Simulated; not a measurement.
# Pt(100) / 1 layer Ag(100) / Pt(100): resistance against film thickness, part 2 of 2

How does the resistance across the layers grow with the film in Pt(100) / 1 layer Ag(100) / Pt(100)?

unnamed code; plane-wave DFT, LDA, PAW files; ballistic transport by layer matching (Landauer), zero bias; PAW set soft_1.

So far. Step 2 (With 1 layer): The lead's potential steps by 4.6 meV from period to period, small in itself. The program estimates the junction's conductance to 3.7 % from the k-mesh, 1 % from the leads' distance from neutral and 2 % from their steps.

## 3. With 3 layers, k-mesh 13×13×1, film layers 3

The stack now holds 3 film layers; the k-mesh follows the cell, and the energies span -0.27 to 0.27 eV.

System of this step: Pt(100) / 3 layers Ag(100) / Pt(100). The cell holds 12 atoms: 9 Pt and 3 Ag. Cell: a = 2.773 Å, b = 2.773 Å, c = 24.302 Å, α = 90.0°, β = 90.0°, γ = 90.0°. It derives from Pt and Ag. Regions: lead, 9 atoms (9 Pt); films, 3 atoms (3 Ag). The structure is stacked along c, and the current runs across the ab planes.

File input.yaml:

```yaml
crystal:
  lattice:
    - [2.7731313745, 0.0, 0.0]
    - [0.0, 2.7731313745, 0.0]
    - [0.0, 0.0, 24.3020454029]
  atoms:
    - { symbol: Pt, position: [0.0, 0.0, 0.0403443407] }
    - { symbol: Pt, position: [0.5, 0.5, 0.1210330222] }
    - { symbol: Pt, position: [0.0, 0.0, 0.2017217036] }
    - { symbol: Pt, position: [0.5, 0.5, 0.2824103851] }
    - { symbol: Ag, position: [0.0, 0.0, 0.3683883703] }
    - { symbol: Ag, position: [0.5, 0.5, 0.4596556593] }
    - { symbol: Ag, position: [0.0, 0.0, 0.5509229483] }
    - { symbol: Pt, position: [0.5, 0.5, 0.6369009335] }
    - { symbol: Pt, position: [0.0, 0.0, 0.7175896149] }
    - { symbol: Pt, position: [0.5, 0.5, 0.7982782964] }
    - { symbol: Pt, position: [0.0, 0.0, 0.8789669778] }
    - { symbol: Pt, position: [0.5, 0.5, 0.9596556593] }
kpoints:
  mp_grid: { grid: [13, 13, 1] }
hamiltonian:
  xc: lda
  pseudopotentials: { kind: paw, paw: { folder: soft_1 }, xc_functional: pbe }
scf:
  occupations: { method: fermi_dirac, width: 0.1 }
output:
  transmission:
    leads: [[0, 1]]
    kmesh: [26, 26]
    e_range: [-0.27, 0.27]
    de: 0.036
  write_potential: true
  write_density: true
  volumetric_format: npy
```

Command:

```
$ dft run input.yaml --threads 4 --pin off --max-ram 8192MiB --backend cpu --events-out ev --progress --plain --runs-dir out
```

Numbers of over 12 decimals in the logs are rounded to 6 here.

The program printed:

```text
[...]
Crystal: 12 atoms, lattice volume = 186.889 Å³
Basis set: ecut = 420 eV, 3709 PW (Γ)
Bands: 132, of which v1, the nominal top of the filled ones, is band 110 counted from 1 (109 counted from 0)
Symmetry: 16 space group operations
[...]
k-points: 28 of 169
[...]
--- Transmission ---
  basis      : 69 plane waves across, 41 finite elements along
  points     : 105, standing for a mesh of 26 x 26
[...]
filled         : 3.4 meV over the level at which it is neutral
    channels       : 2.165680e0 a spin
[...]
slowest decay  : 0.0269 /Å at (0.4615, 0.3846)
  junction   : crystal 0 to crystal 0, -0.70 to 21.64 Å
    transmission   : 6.075795e-1 a spin
[...]
resistance     : 1.1788e-3 Ω µm² beyond half of each lead's own
[key lines of the parts left out:]
SCF converged after 11 iterations
Free energy (F): -132591.128401 eV
Fermi energy:    21.230853 eV
```

It took 58 s on 4 threads of Intel Xeon Platinum 8375C at 2.90GHz (Ice Lake), shared host; peak memory 1.1 GiB.

Numbers from this step:

| Item | Value |
| --- | --- |
| free energy | -132591.1284 eV |
| energy at zero smearing | -132590.8717 eV |
| Fermi energy | 21.23 eV |
| step of the lead's potential | 5.3 meV |
| ballistic conductance of the lead | 2.22e15 S/m² |
| estimated errors of the lead's conductance | 0, 4.9, 0.5 % (band edges, k-mesh, distance from neutral) |
| lead conductance per cell | 2.208 G₀ |
| conductance of the junction | 6.14e14 S/m² |
| junction conductance per cell | 0.6095 G₀ |
| estimated errors of the junction's conductance | 0.3, 0.1, 4.7, 4, 0.2 % (energy step, band edges, k-mesh, leads' steps, distance from neutral) |
| area resistance that the stack adds (contact term taken off, spin by spin) | 1.179 fΩ m² |

Per spin. The transmission, zone mean by energy, zero at the Fermi level:

| energy (eV) | transmission, zone mean |
| --- | --- |
| -0.270 | 0.623 |
| -0.234 | 0.636 |
| -0.198 | 0.637 |
| -0.162 | 0.616 |
| -0.126 | 0.595 |
| -0.090 | 0.626 |
| -0.054 | 0.638 |
| -0.018 | 0.617 |
| 0.018 | 0.608 |
| 0.054 | 0.586 |
| 0.090 | 0.586 |
| 0.126 | 0.594 |
| 0.162 | 0.599 |
| 0.198 | 0.600 |
| 0.234 | 0.601 |
| 0.270 | 0.611 |

The conductance of the junction is 6.1e14 S/m², 28 % under the 8.6e14 S/m² of the last finished run.

## 4. With 5 layers, k-mesh 13×13×1, film layers 5

The stack now holds 5 film layers; the k-mesh follows the cell, and the energies span -0.27 to 0.27 eV.

System of this step: Pt(100) / 5 layers Ag(100) / Pt(100). The cell holds 14 atoms: 9 Pt and 5 Ag. Its edges and angles: a = 2.773 Å, b = 2.773 Å, c = 28.738 Å, α = 90.0°, β = 90.0°, γ = 90.0°. It derives from Pt and Ag. Regions: lead, 9 atoms (9 Pt); films, 5 atoms (5 Ag). The structure is stacked along c, and the current runs across the ab planes.

input.yaml, the sections that differ from step 3:

```yaml
crystal:
  lattice:
    - [2.7731313745, 0.0, 0.0]
    - [0.0, 2.7731313745, 0.0]
    - [0.0, 0.0, 28.7380090049]
  atoms:
    - { symbol: Pt, position: [0.0, 0.0, 0.0341168381] }
    - { symbol: Pt, position: [0.5, 0.5, 0.1023505142] }
    - { symbol: Pt, position: [0.0, 0.0, 0.1705841904] }
    - { symbol: Pt, position: [0.5, 0.5, 0.2388178666] }
    - { symbol: Ag, position: [0.0, 0.0, 0.3115243961] }
    - { symbol: Ag, position: [0.5, 0.5, 0.388703779] }
    - { symbol: Ag, position: [0.0, 0.0, 0.4658831619] }
    - { symbol: Ag, position: [0.5, 0.5, 0.5430625448] }
    - { symbol: Ag, position: [0.0, 0.0, 0.6202419277] }
    - { symbol: Pt, position: [0.5, 0.5, 0.6929484573] }
    - { symbol: Pt, position: [0.0, 0.0, 0.7611821334] }
    - { symbol: Pt, position: [0.5, 0.5, 0.8294158096] }
    - { symbol: Pt, position: [0.0, 0.0, 0.8976494858] }
    - { symbol: Pt, position: [0.5, 0.5, 0.9658831619] }
# kpoints, hamiltonian, scf, output: as in step 3
```

The program printed:

```text
[...]
Crystal: 14 atoms, lattice volume = 221.003 Å³
Basis set: ecut = 420 eV, 4413 PW (Γ)
Bands: 155, of which v1, the nominal top of the filled ones, is band 129 counted from 1 (128 counted from 0)
Symmetry: 16 space group operations
[...]
k-points: 28 of 169
[...]
--- Transmission ---
  basis      : 69 plane waves across, 46 finite elements along
  points     : 105, standing for a mesh of 26 x 26
[...]
filled         : 6.0 meV over the level at which it is neutral
    channels       : 2.130178e0 a spin
[...]
slowest decay  : 0.0160 /Å at (0.4615, 0.0385)
  junction   : crystal 0 to crystal 0, -0.70 to 26.08 Å
    transmission   : 6.047251e-1 a spin
[...]
resistance     : 1.1854e-3 Ω µm² beyond half of each lead's own
[key lines of the parts left out:]
SCF converged after 13 iterations
Free energy (F): -147507.453118 eV
Fermi energy:    20.559391 eV
```

The job ended after 66 s (4 threads; peak memory 1.4 GiB).

This step gave:

```
free energy                                                                : -147507.4531 eV
energy at zero smearing                                                    : -147507.1916 eV
Fermi energy                                                               : 20.56 eV
step of the lead's potential                                               : 5 meV
estimated errors of the lead's conductance                                 : 0, 4.9, 1 % (band edges, k-mesh, distance from neutral)
lead conductance per cell                                                  : 2.198 G₀
conductance of the junction                                                : 6.11e14 S/m²
junction conductance per cell                                              : 0.6064 G₀
estimated errors of the junction's conductance                             : 0.4, 0, 4.6, 1.5, 0.2 % (energy step, band edges, k-mesh, leads' steps, distance from neutral)
area resistance that the stack adds (contact term taken off, spin by spin) : 1.185 fΩ m²
```

Per spin. Table of transmission, zone mean by energy, zero at the Fermi level:

| energy (eV) | transmission, zone mean |
| --- | --- |
| -0.270 | 0.601 |
| -0.234 | 0.600 |
| -0.198 | 0.596 |
| -0.162 | 0.609 |
| -0.126 | 0.586 |
| -0.090 | 0.623 |
| -0.054 | 0.626 |
| -0.018 | 0.608 |
| 0.018 | 0.605 |
| 0.054 | 0.589 |
| 0.090 | 0.580 |
| 0.126 | 0.600 |
| 0.162 | 0.608 |
| 0.198 | 0.609 |
| 0.234 | 0.608 |
| 0.270 | 0.619 |

The conductance of the junction is 6.1e14 S/m², 0.52 % under the 6.1e14 S/m² of the last finished run, within the error estimates, leads' steps apart, of 4.7 and 4.6 %.

## 5. With 7 layers, k-mesh 13×13×1, film layers 7

The stack now holds 7 film layers; the k-mesh follows the cell, and the energies span -0.27 to 0.27 eV.

System of this step: Pt(100) / 7 layers Ag(100) / Pt(100). The cell holds 16 atoms: 9 Pt and 7 Ag. Cell: a = 2.773 Å, b = 2.773 Å, c = 33.174 Å, α = 90.0°, β = 90.0°, γ = 90.0°. It derives from Pt and Ag. Regions: lead, 9 atoms (9 Pt); films, 7 atoms (7 Ag). The structure is stacked along c, and the current runs across the ab planes.

input.yaml, the sections that differ from step 4:

```yaml
crystal:
  lattice:
    - [2.7731313745, 0.0, 0.0]
    - [0.0, 2.7731313745, 0.0]
    - [0.0, 0.0, 33.1739726068]
  atoms:
    - { symbol: Pt, position: [0.0, 0.0, 0.0295547962] }
    - { symbol: Pt, position: [0.5, 0.5, 0.0886643886] }
    - { symbol: Pt, position: [0.0, 0.0, 0.1477739811] }
    - { symbol: Pt, position: [0.5, 0.5, 0.2068835735] }
    - { symbol: Ag, position: [0.0, 0.0, 0.2698679174] }
    - { symbol: Ag, position: [0.5, 0.5, 0.3367270129] }
    - { symbol: Ag, position: [0.0, 0.0, 0.4035861083] }
    - { symbol: Ag, position: [0.5, 0.5, 0.4704452038] }
    - { symbol: Ag, position: [0.0, 0.0, 0.5373042992] }
    - { symbol: Ag, position: [0.5, 0.5, 0.6041633947] }
    - { symbol: Ag, position: [0.0, 0.0, 0.6710224901] }
    - { symbol: Pt, position: [0.5, 0.5, 0.7340068341] }
    - { symbol: Pt, position: [0.0, 0.0, 0.7931164265] }
    - { symbol: Pt, position: [0.5, 0.5, 0.8522260189] }
    - { symbol: Pt, position: [0.0, 0.0, 0.9113356114] }
    - { symbol: Pt, position: [0.5, 0.5, 0.9704452038] }
# kpoints, hamiltonian, scf, output: as in step 4
```

The program printed:

```text
[...]
Crystal: 16 atoms, lattice volume = 255.116 Å³
Basis set: ecut = 420 eV, 5075 PW (Γ)
Bands: 177, of which v1, the nominal top of the filled ones, is band 148 counted from 1 (147 counted from 0)
Symmetry: 16 space group operations
[...]
k-points: 28 of 169
[...]
--- Transmission ---
  basis      : 69 plane waves across, 52 finite elements along
  points     : 105, standing for a mesh of 26 x 26
[...]
filled         : 4.1 meV over the level at which it is neutral
    channels       : 2.165680e0 a spin
[...]
slowest decay  : 0.0269 /Å at (0.4615, 0.3846)
  junction   : crystal 0 to crystal 0, -0.70 to 30.52 Å
    transmission   : 6.049121e-1 a spin
[...]
resistance     : 1.1802e-3 Ω µm² beyond half of each lead's own
[key lines of the parts left out:]
SCF converged after 13 iterations
Free energy (F): -162423.767008 eV
Fermi energy:    20.047695 eV
```

Run time: 74 s. Hardware: 4 threads; peak memory 1.6 GiB.

Numbers from this step:

```yaml
free_energy: -162423.7670 eV
energy_at_zero_smearing: -162423.4923 eV
fermi_energy: 20.05 eV
step_of_the_lead_s_potential: 4.7 meV
estimated_errors_of_the_lead_s_conductance: 0, 4.9, 0.7 % (band edges, k-mesh, distance from neutral)
lead_conductance_per_cell: 2.206 G₀
conductance_of_the_junction: 6.13e14 S/m²
junction_conductance_per_cell: 0.6088 G₀
estimated_errors_of_the_junction_s_conductance: 0.4, 0.1, 6.8, 1.5, 0.1 % (energy step, band edges, k-mesh, leads' steps, distance from neutral)
area_resistance_that_the_stack_adds_contact_term_taken_off_spin_by_spin: 1.180 fΩ m²
```

Per spin. Table of transmission, zone mean by energy, zero at the Fermi level:

| energy (eV) | transmission, zone mean |
| --- | --- |
| -0.270 | 0.575 |
| -0.234 | 0.583 |
| -0.198 | 0.598 |
| -0.162 | 0.582 |
| -0.126 | 0.573 |
| -0.090 | 0.618 |
| -0.054 | 0.620 |
| -0.018 | 0.610 |
| 0.018 | 0.605 |
| 0.054 | 0.605 |
| 0.090 | 0.598 |
| 0.126 | 0.608 |
| 0.162 | 0.615 |
| 0.198 | 0.617 |
| 0.234 | 0.617 |
| 0.270 | 0.626 |

The conductance of the junction is 6.1e14 S/m², 0.40 % over the 6.1e14 S/m² of the last finished run, within the error estimates, leads' steps apart, of 4.6 and 6.8 %.

## 6. Cost and result by level

Times are for 4 threads of Intel Xeon Platinum 8375C at 2.90GHz (Ice Lake), shared host. The series side by side:

| no. | film layers | area resistance that the stack adds (contact term taken off, spin by spin) (fΩ m²) | conductance of the junction (S/m²) | time | memory (GiB) |
| --- | --- | --- | --- | --- | --- |
| 1 | 1 | 0.7168 | 8.55e14 | 1.9 min | 1.1 |
| 2 | 3 | 1.179 | 6.14e14 | 58 s | 1.1 |
| 3 | 5 | 1.185 | 6.11e14 | 66 s | 1.4 |
| 4 | 7 | 1.180 | 6.13e14 | 74 s | 1.6 |

## 7. With 3 layers

The same run once more with an input made wrong on purpose.

This step: plane-wave DFT, LDA, PAW files; ballistic transport by layer matching (Landauer), zero bias; changed: scf.occupations = null, scf.max_iter = 100.

System of this step: Pt(100) / 3 layers Ag(100) / Pt(100). The cell holds 12 atoms: 9 Pt and 3 Ag. Its edges and angles: a = 2.773 Å, b = 2.773 Å, c = 24.302 Å, α = 90.0°, β = 90.0°, γ = 90.0°. It derives from Pt and Ag. Regions: lead, 9 atoms (9 Pt); films, 3 atoms (3 Ag). The structure is stacked along c, and the current runs across the ab planes.

input.yaml, the sections that differ from step 5:

```yaml
crystal:
  lattice:
    - [2.7731313745, 0.0, 0.0]
    - [0.0, 2.7731313745, 0.0]
    - [0.0, 0.0, 24.3020454029]
  atoms:
    - { symbol: Pt, position: [0.0, 0.0, 0.0403443407] }
    - { symbol: Pt, position: [0.5, 0.5, 0.1210330222] }
    - { symbol: Pt, position: [0.0, 0.0, 0.2017217036] }
    - { symbol: Pt, position: [0.5, 0.5, 0.2824103851] }
    - { symbol: Ag, position: [0.0, 0.0, 0.3683883703] }
    - { symbol: Ag, position: [0.5, 0.5, 0.4596556593] }
    - { symbol: Ag, position: [0.0, 0.0, 0.5509229483] }
    - { symbol: Pt, position: [0.5, 0.5, 0.6369009335] }
    - { symbol: Pt, position: [0.0, 0.0, 0.7175896149] }
    - { symbol: Pt, position: [0.5, 0.5, 0.7982782964] }
    - { symbol: Pt, position: [0.0, 0.0, 0.8789669778] }
    - { symbol: Pt, position: [0.5, 0.5, 0.9596556593] }
scf:
  max_iter: 100
# kpoints, hamiltonian, output: as in step 5
```

The program printed:

```text
Error: YAML parse error: `scf.occupations.method` is required: fixed only where the cell keeps a band gap throughout the run, explicit beside scf.occupations.values (under evaluate: without them), else a smearing such as fermi_dirac (scf.occupations.width is optional; its entry in the input reference gives the default)
```

Run time: 0.02 s. Hardware: 4 threads; peak memory 0.032 GiB.

The program refused the input before any cycle.

The program's message: “Error: YAML parse error: `scf.occupations.method` is required: fixed only where the cell keeps a band gap throughout the run, explicit beside scf.occupations.values (under evaluate: without them), els …”

The change that led to it: scf.occupations = null.

## 8. Results

| Property | Result |
| --- | --- |
| area resistance, 1 layer | 0.717 fΩ m² |
| area resistance, 3 layers | 1.18 fΩ m² |
| area resistance, 5 layers | 1.19 fΩ m² |
| area resistance, 7 layers | 1.18 fΩ m² |

In words: The stack adds 0.72 fΩ m² with 1 layer and 1.2 fΩ m² with 7. From 3 layers on no step exceeds the two runs' error estimates together, as expected where only the two interfaces scatter; half the mean, 0.59 fΩ m², is a rough coherent figure for one interface. Atoms sit on ideal sites and aren't relaxed. Spin-orbit coupling is left out, which matters for Pt. Ag(100) is compressed by 4.0 % in plane to fit Pt(100).

[Logs are printed without paths, hosts, clocks, repeated set-up lines and the standing remarks that a program may print on its own settings, such as how far it seeks lower states.]

[Hosts, paths, dates, database ids (printed as entryN), source tags and the programs' standing remarks are cut or masked in the printed files.]
